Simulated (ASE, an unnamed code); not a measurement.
# Random rock-salt alloy of MnO and NiO (512 atoms): cost and accuracy of settings, part 2 of 3

One fixed geometry of random rock-salt alloy of MnO and NiO (512 atoms) is solved on a ladder of settings. A setting counts as converged where the r.m.s. difference of forces stays under 1 % of the r.m.s. force.

unnamed code; Kohn-Sham DFT, PBE, PAW (set soft_2), plane waves.

The cell: 224 Mn, 256 O and 32 Ni. The host structure and its lattice constant were typed by rule, without a check against the phase diagram. Without a Hubbard term or exact exchange, open shells on Mn and Ni are likely too delocalised. The Brillouin zone is sampled at Γ only, in a cell whose shortest periodic width is 18 Å.

So far. Step 3 (Functional r2SCAN (500 eV)): Forces differ from the reference by 153 meV/Å r.m.s., 72 % of their size; the pressure by -2.4 GPa.

**4. Functional LDA**

LDA has no gradient correction and tends to overbind.

This step: Kohn-Sham DFT, LDA, PAW (set soft_2), plane waves (unnamed code).

Input file input.yaml:

```yaml
crystal:
  lattice:
    - [17.646, 0.0, 0.0]
    - [0.0, 17.646, 0.0]
    - [0.0, 0.0, 17.646]
  atoms:
    [... the 512 atom lines of step 2 ...]
magnetization:
  spin_polarized: true
kpoints:
  mp_grid: { grid: [1, 1, 1] }
hamiltonian:
  xc: lda
scf:
  occupations: { method: fermi_dirac, width: 0.05 }
output:
  forces: true
  stress: true
  populations: true
  dos:
    method: { smearing: { sigma: 0.15 } }
    de: 0.1
    projected: { site_lists: { Mn: [Mn], Ni: [Ni], O: [O] } }
  eigenvalues: true
```

Run with:

```console
$ dft run input.yaml --threads 32 --pin off --max-ram 143360MiB --backend cuda --events-out ev --progress --plain --runs-dir out
```

Numbers of over 12 decimals in the logs are rounded to 6 here.

What it wrote:

```text
[...]
GPU FFT provider: cuFFT
GPU libraries: cuBLAS 13.8.1, cuFFT 12.4.0, cuSOLVER 12.3.2
[...]
Crystal: 512 atoms, lattice volume = 5494.635 Å³
Basis set: ecut = 420 eV, 107591 PW (Γ)
Bands: 3927, of which v1, the nominal top of the filled ones, is band 2736 counted from 1 (2735 counted from 0)
Symmetry: 1 space group operations
[...]
k-points: 1
[...]
Starting moments: Σ|m| = 1072 μB on 256 of 512 sites
[...]
GPU buffer pool allocated for 1728000 grid points (all kernels)
[...]
SCF iter   1: F=—  HF=-1187996.379533 eV  |F-HF|=—  |Δ(HF+E_count)|=         —  Δρ=2.44e-1 (↑2.42e-1 ↓2.44e-1)  dr2=2.90e4  dr2_m=6.51e2  M=-43.183 μB ∫|m|=727.202 μB  β_m=0.30  ethr=3.10e-3
[...]
SCF iter   3: F=—  HF=-1187243.908407 eV  |F-HF|=—  |Δ(HF+E_count)|=    2.02e2  Δρ=1.55e-1 (↑1.52e-1 ↓1.55e-1)  dr2=8.45e3  dr2_m=2.02e2  M=-80.230 μB ∫|m|=965.085 μB  β_m=0.30  ethr=3.10e-3
[...]
SCF iter  10: F=—  HF=-1187169.597236 eV  |F-HF|=—  |Δ(HF+E_count)|=    5.95e0  Δρ=5.79e-2 (↑4.16e-2 ↓5.79e-2)  dr2=5.89e2  dr2_m=2.41e1  M=-60.315 μB ∫|m|=1044.209 μB  β_m=0.30  ethr=3.10e-3
[...]
SCF iter  12: F=—  HF=-1187175.021336 eV  |F-HF|=—  |Δ(HF+E_count)|=    5.45e1  Δρ=4.23e-2 (↑2.87e-2 ↓4.23e-2)  dr2=2.11e2  dr2_m=1.82e1  M=-59.380 μB ∫|m|=1041.125 μB  β_m=0.14  ethr=3.10e-3
[...]
SCF iter  83: F=—  HF=-1187161.004699 eV  |F-HF|=—  |Δ(HF+E_count)|=   1.16e-9  Δρ=7.55e-7 (↑7.55e-7 ↓3.81e-7)  dr2=1.23e-7  dr2_m=8.10e-9  M=-57.066 μB ∫|m|=1056.520 μB  β_m=0.13  ethr=1.83e-12
SCF iter  84: F=-1187161.004699 eV  HF=-1187161.004699 eV  |F-HF|=7.12e-8  |Δ(HF+E_count)|=   2.10e-9  Δρ=6.20e-7 (↑6.20e-7 ↓5.93e-7)  dr2=7.71e-8  dr2_m=9.83e-9  M=-57.066 μB ∫|m|=1056.520 μB  ethr=1.83e-12
SCF 1 converged in 84 iterations: F = -1187161.004699 eV  dr2 = 7.71e-8
[...]
SCF converged after 84 iterations
Magnetization: -57.0659 μB (2707.4671 up, 2764.5329 down)
Absolute magnetization: 1056.6412 μB (∫|ρ↑−ρ↓|, with the PAW one-centre terms)
[...]
Per-site moments (μB) at R_I (Å): [(-3.938850, 0.901735), (-0.081633, 0.898344), (3.977468, 0.913821), (0.00366677, 0.895393), (-3.985715, 0.906680), [...]
Free energy (F): -1187161.004699 eV
[...]
Internal energy: -1187159.611244 eV  (E = F + TS)
E sigma→0 (E₀):  -1187160.307972 eV
Entropy (-TS):   -1.393455 eV (-2.722 meV/atom)
Fermi energy:    13.077310 eV
[...]
Σ components = -1187161.004699   (vs F -1187161.004699, Δ=0.00e0)
--- Forces (eV/Å), atoms counted from 1 ---
[... 512 lines of forces left out ...]
  max |Σ_I F_I| component: 2.81e-5 eV/Å
--- Stress (GPa, compression-positive) ---
      -14.194791       0.065907       0.054137
        0.065907     -14.206421      -0.008222
        0.054137      -0.008222     -14.094764
  P = ⅓ Tr σ = -14.1653 GPa (-141.653 kbar)
--- Band table (eV) ---
[... left out ...]
--- Löwdin populations: 512 sites ---
  site symbol       q [e]    m [muB]
[... 512 lines, one an atom, left out ...]
  spilling = 0.005660 (of n_electrons = 5472.000000)
```

Run time: 71 s. Hardware: 1 × NVIDIA GB200 with 32 threads of Arm Neoverse V2, shared host; peak memory 5.4 GiB.

That memory is the host's; the program planned up to 73 GiB on the GPU.

Forces differ from the reference by 71 meV/Å r.m.s., 33 % of their size; the pressure by -15 GPa. The magnetic state differs (moment -57.1 against -60.8 μB), so this needn't be the setting's effect alone.

**5. Dispersion D3(BJ)+ATM**

Semilocal functionals miss long-range dispersion, so a term for it is added. Such a term doesn't depend on the density, so the levels stay.

This step: Kohn-Sham DFT, PBE+D3(BJ) with three-body term, PAW (set soft_2), plane waves (unnamed code).

input.yaml, as its differences from that of step 4:

```diff
@@ -12,3 +12,4 @@
 hamiltonian:
-  xc: lda
+  xc: pbe
+  dispersion: d3bjatm
 scf:
@@ -20,3 +21,3 @@
   dos:
-    method: { smearing: { sigma: 0.15 } }
+    method: { smearing: { sigma: 0.08 } }
     de: 0.1
```

What it wrote:

```text
[...]
GPU FFT provider: cuFFT
GPU libraries: cuBLAS 13.8.1, cuFFT 12.4.0, cuSOLVER 12.3.2
[...]
Crystal: 512 atoms, lattice volume = 5494.635 Å³
Basis set: ecut = 420 eV, 107591 PW (Γ), exchange–correlation on 240×240×240 points (8 copies of the dense FFT grid, shifted against one another)
Bands: 3927, of which v1, the nominal top of the filled ones, is band 2736 counted from 1 (2735 counted from 0)
Symmetry: 1 space group operations
[...]
k-points: 1
[...]
Starting moments: Σ|m| = 1072 μB on 256 of 512 sites
[...]
GPU buffer pool allocated for 1728000 grid points (all kernels)
[...]
SCF iter   1: F=—  HF=-1206228.658894 eV  |F-HF|=—  |Δ(HF+E_count)|=         —  Δρ=2.29e-1 (↑2.24e-1 ↓2.29e-1)  dr2=2.65e4  dr2_m=5.11e2  M=-47.238 μB ∫|m|=775.972 μB  β_m=0.30  ethr=3.10e-3
[...]
SCF iter   3: F=—  HF=-1205567.554772 eV  |F-HF|=—  |Δ(HF+E_count)|=    1.75e2  Δρ=1.42e-1 (↑1.19e-1 ↓1.42e-1)  dr2=6.09e3  dr2_m=1.49e2  M=-79.094 μB ∫|m|=1004.487 μB  β_m=0.30  ethr=3.10e-3
[...]
SCF iter  10: F=—  HF=-1205528.767707 eV  |F-HF|=—  |Δ(HF+E_count)|=    1.84e0  Δρ=3.57e-2 (↑2.88e-2 ↓3.57e-2)  dr2=1.73e2  dr2_m=1.63e1  M=-61.816 μB ∫|m|=1063.732 μB  β_m=0.30  ethr=3.10e-3
[...]
SCF iter  12: F=—  HF=-1205529.518754 eV  |F-HF|=—  |Δ(HF+E_count)|=    2.90e1  Δρ=3.17e-2 (↑2.01e-2 ↓3.17e-2)  dr2=1.28e2  dr2_m=1.16e1  M=-60.630 μB ∫|m|=1066.809 μB  β_m=0.15  ethr=3.10e-3
[...]
SCF iter  89: F=—  HF=-1205527.579537 eV  |F-HF|=—  |Δ(HF+E_count)|=  6.98e-10  Δρ=1.01e-6 (↑1.01e-6 ↓4.60e-7)  dr2=1.19e-7  dr2_m=1.44e-8  M=-60.818 μB ∫|m|=1079.406 μB  β_m=0.16  ethr=3.93e-12
SCF iter  90: F=-1205527.579537 eV  HF=-1205527.579537 eV  |F-HF|=4.00e-8  |Δ(HF+E_count)|=   5.36e-9  Δρ=4.74e-7 (↑4.51e-7 ↓4.74e-7)  dr2=4.93e-8  dr2_m=5.33e-9  M=-60.818 μB ∫|m|=1079.406 μB  ethr=1.83e-12
WARN: dispersion: an atom stands within reach of a switch of its C6 between two reference coordination numbers of its element: through that C6 alone, e_disp changes by 0.025 eV or more while the distances to its neighbours run over a stretch of 0.05 Å that contains this geometry (sites counted from 0 in the run's list of atoms or, [...]
SCF 1 converged in 90 iterations: F = -1205527.579537 eV  dr2 = 4.93e-8
[...]
SCF converged after 90 iterations
Magnetization: -60.8184 μB (2705.5908 up, 2766.4092 down)
Absolute magnetization: 1079.6906 μB (∫|ρ↑−ρ↓|, with the PAW one-centre terms)
[...]
Per-site moments (μB) at R_I (Å): [(-4.031632, 0.901735), (-0.081890, 0.898344), (4.044015, 0.913821), (0.00207286, 0.895393), (-4.060290, 0.906680), [...]
Free energy (F): -1205527.579537 eV
[...]
Internal energy: -1205526.811320 eV  (E = F + TS)
E sigma→0 (E₀):  -1205527.195429 eV
Entropy (-TS):   -0.768217 eV (-1.500 meV/atom)
Fermi energy:    13.514362 eV
[...]
Σ components = -1205527.579537   (vs F -1205527.579537, Δ=0.00e0)
--- Forces (eV/Å), atoms counted from 1 ---
[... 512 lines of forces left out ...]
  max |Σ_I F_I| component: 1.29e-4 eV/Å
--- Stress (GPa, compression-positive) ---
        7.364310       0.002927       0.052349
        0.002927       7.239982       0.070621
        0.052349       0.070621       7.409953
  P = ⅓ Tr σ = 7.3381 GPa (73.381 kbar)
--- Band table (eV) ---
[... left out ...]
--- Löwdin populations: 512 sites ---
  site symbol       q [e]    m [muB]
[... 512 lines, one an atom, left out ...]
  spilling = 0.005423 (of n_electrons = 5472.000000)
```

Run time: 83 s. Hardware: 1 × NVIDIA GB200 with 32 threads; peak memory 5.5 GiB; 4.7 min of CPU time.

That memory is the host's; the program planned up to 73 GiB on the GPU.

The program notes that the dispersion model switches parameters near this geometry.

Forces differ from the reference by 680 meV/Å r.m.s., 319 % of their size; the pressure by +6.9 GPa. The program warns that the dispersion model switches parameters near this geometry, so part of the change in forces and pressure may be an artefact.

**6. Cutoff 200 eV**

A lower cutoff means fewer plane waves; the question is what that does to the forces. It goes from 420 to 200 eV.

This step: Kohn-Sham DFT, PBE, PAW (set soft_2), plane waves (unnamed code).

input.yaml, as its differences from that of step 5:

```diff
@@ -13,3 +13,2 @@
   xc: pbe
-  dispersion: d3bjatm
 scf:
@@ -25 +24,3 @@
   eigenvalues: true
+basis:
+  ecutwfc: "200 eV"
```

What it wrote:

```text
Warning: basis.ecutwfc = 200 eV is below the records' recommended 420 eV, and the density's cutoff is lower with it unless basis.ecutrho_ratio is high enough to keep the records' density cutoff: compare with a run at a higher cutoff
[...]
GPU FFT provider: cuFFT
GPU libraries: cuBLAS 13.8.1, cuFFT 12.4.0, cuSOLVER 12.3.2
[...]
Crystal: 512 atoms, lattice volume = 5494.635 Å³
Basis set: ecut = 200 eV, 35513 PW (Γ), exchange–correlation on 180×180×180 points (8 copies of the dense FFT grid, shifted against one another)
Bands: 3927, of which v1, the nominal top of the filled ones, is band 2736 counted from 1 (2735 counted from 0)
Symmetry: 1 space group operations
[...]
k-points: 1
[...]
Starting moments: Σ|m| = 1072 μB on 256 of 512 sites
[...]
GPU buffer pool allocated for 729000 grid points (all kernels)
[...]
SCF iter   1: F=—  HF=-1202482.765702 eV  |F-HF|=—  |Δ(HF+E_count)|=         —  Δρ=2.26e-1 (↑2.23e-1 ↓2.26e-1)  dr2=2.52e4  dr2_m=5.47e2  M=-47.231 μB ∫|m|=785.754 μB  β_m=0.30  ethr=3.10e-3
[...]
SCF iter  71: F=—  HF=-1201632.919203 eV  |F-HF|=—  |Δ(HF+E_count)|=   1.04e-5  Δρ=2.55e-5 (↑2.18e-5 ↓2.55e-5)  dr2=4.13e-4  dr2_m=1.25e-5  M=-58.587 μB ∫|m|=1080.945 μB  ethr=1.11e-9
[...]
iteration 71: the SCF's residuals had fallen too slowly under its mixing. It goes on by minimising its free energy, and can end on another state than longer mixing would; under `scf.algorithm: density_mixing` no SCF does so, but by `scf.convergence.dm_fallback`
SCF iter  72: F=—  HF=-1201632.919185 eV  |F-HF|=—  |Δ(HF+E_count)|=   1.81e-5  Δρ=6.66e-5 (↑5.64e-5 ↓6.66e-5)  dr2=6.71e-4  dr2_m=8.42e-5  M=-58.598 μB ∫|m|=1080.946 μB  ethr=1.11e-9
[...]
SCF iter  79: F=-1201632.919160 eV  HF=-1201632.919160 eV  |F-HF|=1.23e-8  |Δ(HF+E_count)|=  4.66e-10  Δρ=3.07e-7 (↑3.07e-7 ↓2.54e-7)  dr2=1.47e-8  dr2_m=1.95e-9  M=-58.592 μB ∫|m|=1080.949 μB  ethr=1.00e-12
SCF 1 converged in 79 iterations: F = -1201632.919160 eV  dr2 = 1.47e-8
[...]
SCF converged after 79 iterations
Stability not told: the SCF's own minimisation came to no verdict on its close, and a probe of this close did not settle it; the lowest value that the minimisation read is 5.9e-1 (residual 6.6e-1): no lower mode is shown, and none is ruled out
Magnetization: -58.5925 μB (2706.7038 up, 2765.2962 down)
Absolute magnetization: 1081.0355 μB (∫|ρ↑−ρ↓|, with the PAW one-centre terms)
[...]
Per-site moments (μB) at R_I (Å): [(-4.121714, 0.901735), (-0.073525, 0.898344), (4.156364, 0.913821), (0.00515163, 0.895393), (-4.160515, 0.906680), [...]
Free energy (F): -1201632.919160 eV
[...]
Internal energy: -1201631.893760 eV  (E = F + TS)
E sigma→0 (E₀):  -1201632.406460 eV
Entropy (-TS):   -1.025401 eV (-2.003 meV/atom)
Fermi energy:    12.819138 eV
[...]
--- Forces (eV/Å), atoms counted from 1 ---
[... 512 lines of forces left out ...]
  max |Σ_I F_I| component: 2.51e-2 eV/Å
--- Stress (GPa, compression-positive) ---
      -19.050958       0.160928       0.103677
        0.160927     -18.977519       0.032778
        0.103677       0.032778     -18.754527
  P = ⅓ Tr σ = -18.9277 GPa (-189.277 kbar)
--- Band table (eV) ---
[... left out ...]
--- Löwdin populations: 512 sites ---
  site symbol       q [e]    m [muB]
[... 512 lines, one an atom, left out ...]
  spilling = 0.005983 (of n_electrons = 5472.000000)
```

Wall time 3.5 min (1 × NVIDIA GB200 with 32 threads); peak memory 23 GiB; 23 min of CPU time.

That memory is the host's; the program planned up to 35.5 GiB on the GPU.

The program notes that the cutoff lies under the one recommended for these potentials.

Forces differ from the reference by 107 meV/Å r.m.s., 50 % of their size; the energy by +7424 meV/atom and the pressure by -19 GPa. The magnetic state differs (moment -58.6 against -60.8 μB), so this needn't be the setting's effect alone.

**7. What each setting buys**

Each row is set against the plane-wave reference (Kohn-Sham DFT, PBE, PAW (set soft_2), plane waves; r.m.s. force component 0.213 eV/Å). Energies are set beside the reference only for runs with its functional, potentials and electron count. The program adds a Pulay correction for the finite basis to its stress, so pressure follows the cutoff otherwise than in a code without one. Times are for 1 × NVIDIA GB200 with 32 threads of Arm Neoverse V2, shared host. The reference's time includes ELF and grids, which some other runs skip.

```
                       run  Δ force, r.m.s. (meV/Å)  share of r.m.s. force (%)  Δ energy (meV/atom)  Δ pressure (GPa)  cycles     time  host memory (GiB)  planned on the GPU (GiB)  moment (μB)
                 reference                        -                          -                    -                 -      90     83 s                5.5                        73        -60.8
functional r2SCAN (500 eV)                      153                       71.9                    -             -2.41      34     72 s                6.7                        91        -60.0
          functional LDA †                     70.6                       33.1                    -             -14.6      84     71 s                5.4                        73        -57.1
   dispersion D3(BJ)+ATM ‡                      680                        319                    -              6.93      90     83 s                5.5                        73        -60.8
           cutoff 200 eV †                      107                       50.3                 7424             -19.3      79  3.5 min                 23                        36        -58.6
```

† The run ended on another magnetic state or by a fallback minimiser, so its differences needn't be the setting's alone. ‡ The program warns that the dispersion model switches parameters near this geometry, so part of these differences may be an artefact.

**8. What the reference run shows**

The comparisons rest on this run, so its electronic structure is set out here.

Length of the force by element:

```
element  coordination  atoms  mean length of the force (eV/Å)  spread   least   most
     Mn           all    224                            0.448   0.186  0.0826  0.945
     Ni           all     32                            0.242   0.100  0.0419  0.451
      O           all    256                            0.220  0.0991  0.0277  0.634
```

Löwdin charges by element (they lack the spilled electrons, 0.058 e an atom on average):

```
element  coordination  atoms  mean charge (e)  spread  least    most
     Mn           all    224             1.16  0.0105   1.14    1.19
     Ni           all     32            0.950  0.0213  0.887   0.987
      O           all    256            -1.02  0.0129  -1.04  -0.955
```

Charge against the make-up of the first shell:

```
Ni neighbours of O  atoms  mean charge (e)
                 0    117            -1.03
                 1     98            -1.02
                 2     30            -1.00
                 3     10           -0.989
                 4      1           -0.955
```

Magnetic moments by element:

```
element  coordination  atoms  mean moment (μB)  spread   least   most
     Mn           all    224            -0.219    4.01   -4.09   4.08
     Ni           all     32           -0.0433    1.35   -1.42   1.43
      O           all    256           -0.0136   0.102  -0.255  0.246
```

States in the cell by windows of 1 eV, zero at the Fermi level; some projections on atomic orbitals stand beside the total:

```
from (eV)  to (eV)  total up  total down   Mn d   Ni d
      -10       -9       0.0         0.0    0.0    0.0
       -9       -8       1.1         1.9    0.5    0.0
       -8       -7      85.7        95.5   28.1    1.9
       -7       -6     182.4       183.7   54.7    5.0
       -6       -5     307.6       313.5  150.1   22.9
       -5       -4     177.0       160.7   57.5   13.1
       -4       -3      37.0        41.0   44.4    4.2
       -3       -2     306.2       338.6  470.1   92.7
       -2       -1     210.5       222.7  234.2  120.1
       -1        0     119.2       129.9  150.7   13.8
        0        1      72.3        62.1   71.4   40.3
        1        2     238.7       227.9  413.0    1.8
        2        3     280.2       249.7  429.7    0.9
        3        4      57.8        49.0   79.2    0.2
        4        5      68.6        72.6   15.9    0.3
```

Between -26 and -10 eV lie 512 more states.

The stored curve holds about 3426 of the 5472 electrons; the rest, give or take the few that broadening carries across the Fermi level, lie in deeper levels below its range.

Not all projections were asked for or kept, so they needn't add up to the total.

(Part 2 of 3 ends here.)

[Logs are printed without paths, hosts, clocks, repeated set-up lines and the standing remarks that a program may print on its own settings, such as how far it seeks lower states.]

[Hosts, paths, dates, database ids (printed as entryN), source tags and the programs' standing remarks are cut or masked in the printed files.]
